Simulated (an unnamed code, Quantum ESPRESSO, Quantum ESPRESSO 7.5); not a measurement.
# STM maps of black arsenene, 1 layer

Wanted: constant-height and constant-current maps of black arsenene, 1 layer.

Program: Quantum ESPRESSO 7.5. Level of theory: plane-wave DFT, PBE, GBRV ultrasoft pseudopotentials (geometry and cross-check by the unnamed code with PAW datasets; geometry under PBE). Results are calculated unless marked as measured.

**1. The starting structure**

The cell holds 4 atoms: 4 As. Cell: a = 4.750 Å, b = 3.680 Å, c = 18.480 Å, α = 90.0°, β = 90.0°, γ = 90.0°. It derives from As. Vacuum lies along c.

**2. Relaxation with the unnamed code**

A relaxation in the unnamed code fixes the structure of this slab for the runs on it.

Contents of input.yaml:

```yaml
crystal:
  lattice:
    - [4.75, 0.0, 0.0]
    - [0.0, 3.68, 0.0]
    - [0.0, 0.0, 18.48]
  atoms:
    - { symbol: As, position: [0.09, 0.0, 0.4329004329] }
    - { symbol: As, position: [0.41, 0.5, 0.4383116883] }
    - { symbol: As, position: [0.91, 0.0, 0.5670995671] }
    - { symbol: As, position: [0.59, 0.5, 0.5616883117] }
kpoints:
  mp_grid: { grid: [8, 8, 1] }
hamiltonian:
  xc: pbe
scf:
  occupations: { method: fermi_dirac, width: 0.05 }
  convergence: { dr2_threshold: 1.0e-08 }
relax:
  f_tol: 0.02
output:
  write_potential: true
  write_density: true
  volumetric_format: npy
```

The run is started by

```sh
$ dft run input.yaml --threads 4 --pin off --max-ram 8192MiB --backend cpu --events-out ev --progress --plain --runs-dir out
```

Numbers of over 12 decimals in the logs are rounded to 6 here.

What it wrote:

```text
Engine: dft, aarch64-unknown-linux-gnu
Pseudopotentials: kind: paw
Pseudopotential: As, paw, valence charge 15, recommended cutoff 420 eV (normal), As.paw
Functional definition: PBE
  parameter kappa = 0.804
  parameter beta = 0.066725
  exchange = pbe_x(kappa = kappa, mu = beta*pi^2/3)
  correlation = pbe_c(beta = beta)
Crystal: 4 atoms, lattice volume = 323.030 Å³
Basis set: ecut = 420 eV, 6263 PW (Γ), exchange–correlation on 64×50×250 points (8 copies of the dense FFT grid, shifted against one another)
Bands: 36, of which v1, the nominal top of the filled ones, is band 30 counted from 1 (29 counted from 0)
Symmetry: 4 space group operations
Space group: P2/m (ITA 10), of the structure as read, at distance tolerance 6.9e-5 Å
k-points: 25 of 64
Non-local potential: As, projectors of the file, l = 0: 2, l = 1: 2, l = 2: 3, l = 3: 1
PAW form: soft (Blöchl's): semilocal exchange-correlation on the pseudo side does not see the compensation charge
PAW one-centre angular grid: As, 590 points (default); XC on 64 Gauss nodes
Initial density: superposition of atomic densities (neutral atoms: chi_scale 0, normalization atom), corrected by the library's trained network
Initial wavefunctions: pseudopotential atomic-orbital guess
Functional: x = pbe(κ = 0.804, μ = 0.219515), c = pbe(β = 0.066725)
SCF iter   1: F=—  HF=-19424.040257 eV  |F-HF|=—  |Δ(HF+E_count)|=         —  Δρ=1.31e-3  dr2=1.26e-2  ethr=1.77e-3  ⟨swp⟩=7.0  Hψ=3816  notcnv=0
preconditioner: auto → Resta (q_TF=auto, 2.061 Å⁻¹)  ε∞=2.0  [insulator: Δε(μ)=0.340 eV  Ē_g=9.093 eV  σ=0.050 eV  W_gap=0.94  n_scr=44 (ndim 8)  ℏωp=9.2 eV  f_vac=0.670  D(μ)=0.05/eV (n_scr^D=0)  ε∞_Penn≈2.0  vacuum switching on, ρ_ref=6.0e-3 e/Å³]
SCF iter   2: F=—  HF=-19424.038959 eV  |F-HF|=—  |Δ(HF+E_count)|=   1.30e-3  Δρ=5.45e-4  dr2=7.73e-4  ethr=2.11e-5  ⟨swp⟩=2.0  Hψ=1382  notcnv=0  defer=23
SCF iter   3: F=—  HF=-19424.039763 eV  |F-HF|=—  |Δ(HF+E_count)|=   8.04e-4  Δρ=2.28e-4  dr2=1.38e-4  ethr=1.29e-6  ⟨swp⟩=2.2  Hψ=1156  notcnv=0  defer=23
SCF iter   4: F=—  HF=-19424.039993 eV  |F-HF|=—  |Δ(HF+E_count)|=   2.30e-4  Δρ=2.98e-5  dr2=2.63e-6  ethr=2.30e-7  ⟨swp⟩=2.2  Hψ=1214  notcnv=0  defer=23
SCF iter   5: F=—  HF=-19424.039963 eV  |F-HF|=—  |Δ(HF+E_count)|=   2.95e-5  Δρ=8.86e-6  dr2=2.58e-7  ethr=4.39e-9  ⟨swp⟩=2.3  Hψ=1471  notcnv=0  defer=23
SCF iter   6: F=—  HF=-19424.039964 eV  |F-HF|=—  |Δ(HF+E_count)|=   5.41e-7  Δρ=2.89e-6  dr2=6.35e-8  ethr=4.29e-10  ⟨swp⟩=2.0  Hψ=1613  notcnv=0  defer=23
SCF iter   7: F=-19424.039964 eV  HF=-19424.039964 eV  |F-HF|=2.40e-9  |Δ(HF+E_count)|=   1.22e-8  Δρ=7.84e-7  dr2=1.71e-9  ethr=1.67e-11  ⟨swp⟩=6.9  Hψ=5843  notcnv=0
SCF 1 converged in 7 iterations: F = -19424.039964 eV  dr2 = 1.71e-9
  greatest PAW one-centre occupation: 0.999 electrons in one spin orbital (limit 2), on the As atom at site 2 (counted from 0), in its partial waves of l = 2
relax step   1: F+E_penalty+E_count = -19424.03996396 eV  Δ(F+E_penalty+E_count) = +0.000e0 eV  max|allowed force component| = 1.600e0 eV/Å  Δτ_max = 0.0000 Å  (7 SCF iters, accepted)
Initial density: handed on by an earlier stage of this run
Initial wavefunctions: those handed on with the density
iter 1 solved again at ethr=1.96e-4 eV; its pass at ethr=3.10e-3 eV (dr2=1.18e-1 eV) is discarded
SCF iter   1: F=—  HF=-19424.328439 eV  |F-HF|=—  |Δ(HF+E_count)|=         —  Δρ=6.27e-3  dr2=1.20e-1  ethr=1.96e-4  ⟨swp⟩=1.7  Hψ=3699  notcnv=0  defer=19
preconditioner: auto → Resta (q_TF=auto, 2.061 Å⁻¹)  ε∞=2.1  [insulator: Δε(μ)=0.699 eV  Ē_g=8.782 eV  σ=0.050 eV  W_gap=1.00  n_scr=44 (ndim 8)  ℏωp=9.2 eV  f_vac=0.667  D(μ)=0.00/eV (n_scr^D=0)  ε∞_Penn≈2.1  vacuum switching on, ρ_ref=5.6e-3 e/Å³]
SCF iter   2: F=—  HF=-19424.303040 eV  |F-HF|=—  |Δ(HF+E_count)|=   2.54e-2  Δρ=2.96e-3  dr2=1.67e-2  ethr=1.96e-4  ⟨swp⟩=3.0  Hψ=1294  notcnv=0  defer=19
SCF iter   3: F=—  HF=-19424.302682 eV  |F-HF|=—  |Δ(HF+E_count)|=   3.58e-4  Δρ=1.16e-3  dr2=2.73e-3  ethr=2.78e-5  ⟨swp⟩=3.0  Hψ=1769  notcnv=0  defer=19
SCF iter   4: F=—  HF=-19424.302969 eV  |F-HF|=—  |Δ(HF+E_count)|=   2.87e-4  Δρ=2.42e-4  dr2=1.64e-4  ethr=4.55e-6  ⟨swp⟩=3.0  Hψ=1667  notcnv=0  defer=19
SCF iter   5: F=—  HF=-19424.303002 eV  |F-HF|=—  |Δ(HF+E_count)|=   3.29e-5  Δρ=4.12e-5  dr2=5.70e-6  ethr=2.73e-7  ⟨swp⟩=2.0  Hψ=1374  notcnv=0  defer=19
SCF iter   6: F=—  HF=-19424.302955 eV  |F-HF|=—  |Δ(HF+E_count)|=   4.71e-5  Δρ=1.49e-5  dr2=6.39e-7  ethr=9.50e-9  ⟨swp⟩=2.0  Hψ=1413  notcnv=0  defer=23
SCF iter   7: F=—  HF=-19424.302956 eV  |F-HF|=—  |Δ(HF+E_count)|=   6.46e-7  Δρ=4.03e-6  dr2=4.85e-8  ethr=1.06e-9  ⟨swp⟩=2.0  Hψ=1627  notcnv=0  defer=23
SCF iter   8: F=-19424.302956 eV  HF=-19424.302956 eV  |F-HF|=4.26e-10  |Δ(HF+E_count)|=   3.91e-8  Δρ=1.04e-6  dr2=4.27e-9  ethr=1.67e-11  ⟨swp⟩=9.4  Hψ=6833  notcnv=0
SCF 2 converged in 8 iterations: F = -19424.302956 eV  dr2 = 4.27e-9
  greatest PAW one-centre occupation: 0.999 electrons in one spin orbital (limit 2), on the As atom at site 3 (counted from 0), in its partial waves of l = 2
relax step   2: F+E_penalty+E_count = -19424.30295560 eV  Δ(F+E_penalty+E_count) = -2.630e-1 eV  max|allowed force component| = 6.125e-1 eV/Å  Δτ_max = 0.1942 Å  (8 SCF iters, accepted)
SCF iter   1: F=—  HF=-19424.395461 eV  |F-HF|=—  |Δ(HF+E_count)|=         —  Δρ=3.69e-3  dr2=3.47e-2  ethr=7.37e-4  ⟨swp⟩=4.1  Hψ=2210  notcnv=0  defer=19
preconditioner: auto → Resta (q_TF=auto, 2.061 Å⁻¹)  ε∞=2.1  [insulator: Δε(μ)=0.826 eV  Ē_g=8.816 eV  σ=0.050 eV  W_gap=1.00  n_scr=44 (ndim 8)  ℏωp=9.2 eV  f_vac=0.669  D(μ)=0.00/eV (n_scr^D=0)  ε∞_Penn≈2.1  vacuum switching on, ρ_ref=5.6e-3 e/Å³]
SCF iter   2: F=—  HF=-19424.388137 eV  |F-HF|=—  |Δ(HF+E_count)|=   7.32e-3  Δρ=1.83e-3  dr2=6.00e-3  ethr=5.78e-5  ⟨swp⟩=2.0  Hψ=1380  notcnv=0  defer=25
SCF iter   3: F=—  HF=-19424.388040 eV  |F-HF|=—  |Δ(HF+E_count)|=   9.70e-5  Δρ=5.26e-4  dr2=7.33e-4  ethr=1.00e-5  ⟨swp⟩=3.0  Hψ=1679  notcnv=0  defer=25
SCF iter   4: F=—  HF=-19424.387992 eV  |F-HF|=—  |Δ(HF+E_count)|=   4.82e-5  Δρ=1.50e-4  dr2=5.61e-5  ethr=1.22e-6  ⟨swp⟩=3.0  Hψ=1626  notcnv=0  defer=25
SCF iter   5: F=—  HF=-19424.387992 eV  |F-HF|=—  |Δ(HF+E_count)|=   1.57e-7  Δρ=2.49e-5  dr2=2.98e-6  ethr=9.35e-8  ⟨swp⟩=3.0  Hψ=1634  notcnv=0  defer=25
SCF iter   6: F=—  HF=-19424.387942 eV  |F-HF|=—  |Δ(HF+E_count)|=   5.00e-5  Δρ=8.95e-6  dr2=2.73e-7  ethr=4.97e-9  ⟨swp⟩=2.5  Hψ=1635  notcnv=0  defer=25
SCF iter   7: F=—  HF=-19424.387942 eV  |F-HF|=—  |Δ(HF+E_count)|=   2.51e-7  Δρ=2.27e-6  dr2=1.91e-8  ethr=4.55e-10  ⟨swp⟩=2.0  Hψ=1122  notcnv=0  defer=25
SCF iter   8: F=-19424.387942 eV  HF=-19424.387942 eV  |F-HF|=3.13e-10  |Δ(HF+E_count)|=   1.85e-8  Δρ=4.97e-7  dr2=1.35e-9  ethr=1.67e-11  ⟨swp⟩=8.0  Hψ=5086  notcnv=0
SCF 3 converged in 8 iterations: F = -19424.387942 eV  dr2 = 1.35e-9
relax step   3: F+E_penalty+E_count = -19424.38794238 eV  Δ(F+E_penalty+E_count) = -8.499e-2 eV  max|allowed force component| = 4.049e-2 eV/Å  Δτ_max = 0.0889 Å  (8 SCF iters, accepted)
SCF iter   1: F=—  HF=-19424.388343 eV  |F-HF|=—  |Δ(HF+E_count)|=         —  Δρ=1.26e-4  dr2=2.18e-5  ethr=9.86e-7  ⟨swp⟩=2.1  Hψ=1678  notcnv=0  defer=25
preconditioner: auto → Resta (q_TF=auto, 2.061 Å⁻¹)  ε∞=2.1  [insulator: Δε(μ)=0.792 eV  Ē_g=8.810 eV  σ=0.050 eV  W_gap=1.00  n_scr=44 (ndim 8)  ℏωp=9.2 eV  f_vac=0.669  D(μ)=0.00/eV (n_scr^D=0)  ε∞_Penn≈2.1  vacuum switching on, ρ_ref=5.6e-3 e/Å³]
SCF iter   2: F=—  HF=-19424.388330 eV  |F-HF|=—  |Δ(HF+E_count)|=   1.27e-5  Δρ=6.56e-5  dr2=5.59e-6  ethr=3.63e-8  ⟨swp⟩=2.0  Hψ=1266  notcnv=0  defer=25
SCF iter   3: F=—  HF=-19424.388282 eV  |F-HF|=—  |Δ(HF+E_count)|=   4.80e-5  Δρ=5.93e-6  dr2=1.42e-7  ethr=9.32e-9  ⟨swp⟩=2.0  Hψ=1125  notcnv=0  defer=25
SCF iter   4: F=—  HF=-19424.388282 eV  |F-HF|=—  |Δ(HF+E_count)|=   4.71e-8  Δρ=2.26e-6  dr2=1.66e-8  ethr=2.37e-10  ⟨swp⟩=2.0  Hψ=1626  notcnv=0  defer=25
SCF iter   5: F=-19424.388282 eV  HF=-19424.388282 eV  |F-HF|=6.91e-10  |Δ(HF+E_count)|=   2.96e-9  Δρ=6.31e-7  dr2=1.58e-9  ethr=1.67e-11  ⟨swp⟩=8.0  Hψ=5047  notcnv=0
SCF 4 converged in 5 iterations: F = -19424.388282 eV  dr2 = 1.58e-9
relax step   4: F+E_penalty+E_count = -19424.38828229 eV  Δ(F+E_penalty+E_count) = -3.399e-4 eV  max|allowed force component| = 4.800e-3 eV/Å  Δτ_max = 0.0040 Å  (5 SCF iters, accepted)
NSCF: frozen V_eff on 25 k-points
the search or the solves at the SCF's close seem to have found levels that the self-consistency loop had missed (the run counts 1). By its estimate they hold under 1e-12 electrons; where the run keeps them, the occupations were computed again with them
WARN: The output density's exchange-correlation potential varies sharply where the density is thin. Do not read a vacuum level from v_tot or v_xc, or from such a field of the output density. On a cell that repeats whose density bears no net charge and no dipole along the vacuum's axis use v_es (v_loc + v_h of the components); under efield.dipole_correction with no amplitude use v_es + v_field, which holds any externa [...]
SCF converged after 5 iterations
Free energy (F): -19424.388282 eV
Harris-Foulkes:  -19424.388282 eV  (|F-HF|=6.91e-10)
Internal energy: -19424.388265 eV  (E = F + TS)
E sigma→0 (E₀):  -19424.388274 eV
Entropy (-TS):   -0.000017 eV (-0.004 meV/atom)
Fermi energy:    -0.258506 eV
--- Per-component energies (eV) ---
  E_band       = -1578.924942
  E_kinetic    = 408.072450
  E_local      = -40319.274185  (includes V_loc(G=0)·N_el)
  E_nonlocal   = -2682.732674
  E_hartree    = 20199.017285
  E_xc         = -315.267839
  E_vxc        = -314.456935  (∫ρ·V_xc dr)
  E_paw        = -7338.661124  (= ΣΔE_a)
  E_vpaw       = 931.434705  (= ΣTr[D̂ρ^β])
  E_aug_tail   = 0.000028  (compensation charges beyond the density's cutoff)
  E_ewald      = 10624.457794
  E_smearing   = -0.000017  (= −TS)
  E_closure    = 0.000000  (closes the sum)
  Σ components = -19424.388282   (vs F -19424.388282, Δ=0.00e0)
--- Forces (eV/Å), atoms counted from 1 ---
  atom   1  As     0.00306690    -0.00000000     0.00480026
  atom   2  As    -0.00344449     0.00000000     0.00454088
  atom   3  As    -0.00306690     0.00000000    -0.00480026
  atom   4  As     0.00344449    -0.00000000    -0.00454088
  max |Σ_I F_I| component: 4.34e-19 eV/Å
--- Band table (eV; the first three rows and the last of 25) ---
  k-point 0: bands = [... 26 lower, -3.3478, -2.2330, -1.8048, -0.7787, 0.1244, 1.4276, 1.8494, 2.5150, ... 2 higher]
  k-point 1: bands = [... 26 lower, -3.8770, -2.3630, -2.1519, -0.8878, 0.2659, 1.7106, 2.4510, 2.4721, ... 2 higher]
  k-point 2: bands = [... 26 lower, -3.8563, -2.9236, -2.0623, -1.2614, 0.5647, 0.6589, 2.1522, 2.4139, ... 2 higher]
  k-point 24: bands = [... 26 lower, -4.5536, -4.5536, -2.0307, -2.0305, 1.8910, 1.8915, 3.5517, 3.5518, ... 2 higher]
--- Relaxed structure (4 steps of the walk, 4 accepted, 0 SCFs on fresh bases) ---
  F+E_penalty+E_count = -19424.38828229 eV   max|allowed force component| = 4.800e-3 eV/Å
  atoms:
    - { symbol: As, position: [0.071238, 0, 0.435164] }
    - { symbol: As, position: [0.428785, 0.500000, 0.435165] }
    - { symbol: As, position: [0.928762, 0, 0.564836] }
    - { symbol: As, position: [0.571215, 0.500000, 0.564835] }
```

Run time: 11 s. Hardware: 4 threads of Arm Neoverse V2, shared host; peak memory 0.72 GiB.

The steps of the relaxation:

```
step  energy less that of the first step (eV)  largest force component (eV/Å)
   1                                   0.0000                          1.5995
   2                                  -0.2630                          0.6125
   3                                  -0.3480                          0.0405
   4                                  -0.3483                          0.0048
```

The atoms that moved most (Å):

```
atom      dx     dy      dz  length
 As4  -0.089  0.000   0.058   0.107
 As2   0.089  0.000  -0.058   0.107
 As3   0.089  0.000  -0.042   0.098
 As1  -0.089  0.000   0.042   0.098
```

The relaxed structure:

```cif
data_structure
_symmetry_space_group_name_H-M 'P 1'
_symmetry_Int_Tables_number 1
_cell_length_a 4.7500
_cell_length_b 3.6800
_cell_length_c 18.4800
_cell_angle_alpha 90.000
_cell_angle_beta 90.000
_cell_angle_gamma 90.000
_cell_volume 323.03
loop_
_atom_site_label
_atom_site_type_symbol
_atom_site_fract_x
_atom_site_fract_y
_atom_site_fract_z
_atom_site_occupancy
As1 As 0.07124 0.00000 0.43516 1
As2 As 0.42879 0.50000 0.43517 1
As3 As 0.92876 0.00000 0.56484 1
As4 As 0.57121 0.50000 0.56483 1
```

The relaxation lowers the energy by 87 meV an atom.

Numbers from this step:

- free energy: -19424.3883 eV
- Fermi energy: -0.2585 eV
- gap by band count: 0.7919 eV
- symmetry operations: 4

[end of part 1 of 4]

[Logs are printed without paths, hosts, clocks, repeated set-up lines and the standing remarks that a program may print on its own settings, such as how far it seeks lower states.]

[Hosts, paths, dates, database ids (printed as entryN), source tags and the programs' standing remarks are cut or masked in the printed files.]

[Maps of the electrostatic potential energy from the unnamed code leave out the sawtooth potential of an applied field or a dipole correction, so their vacuum need not be flat; planar profiles and work functions include it.]
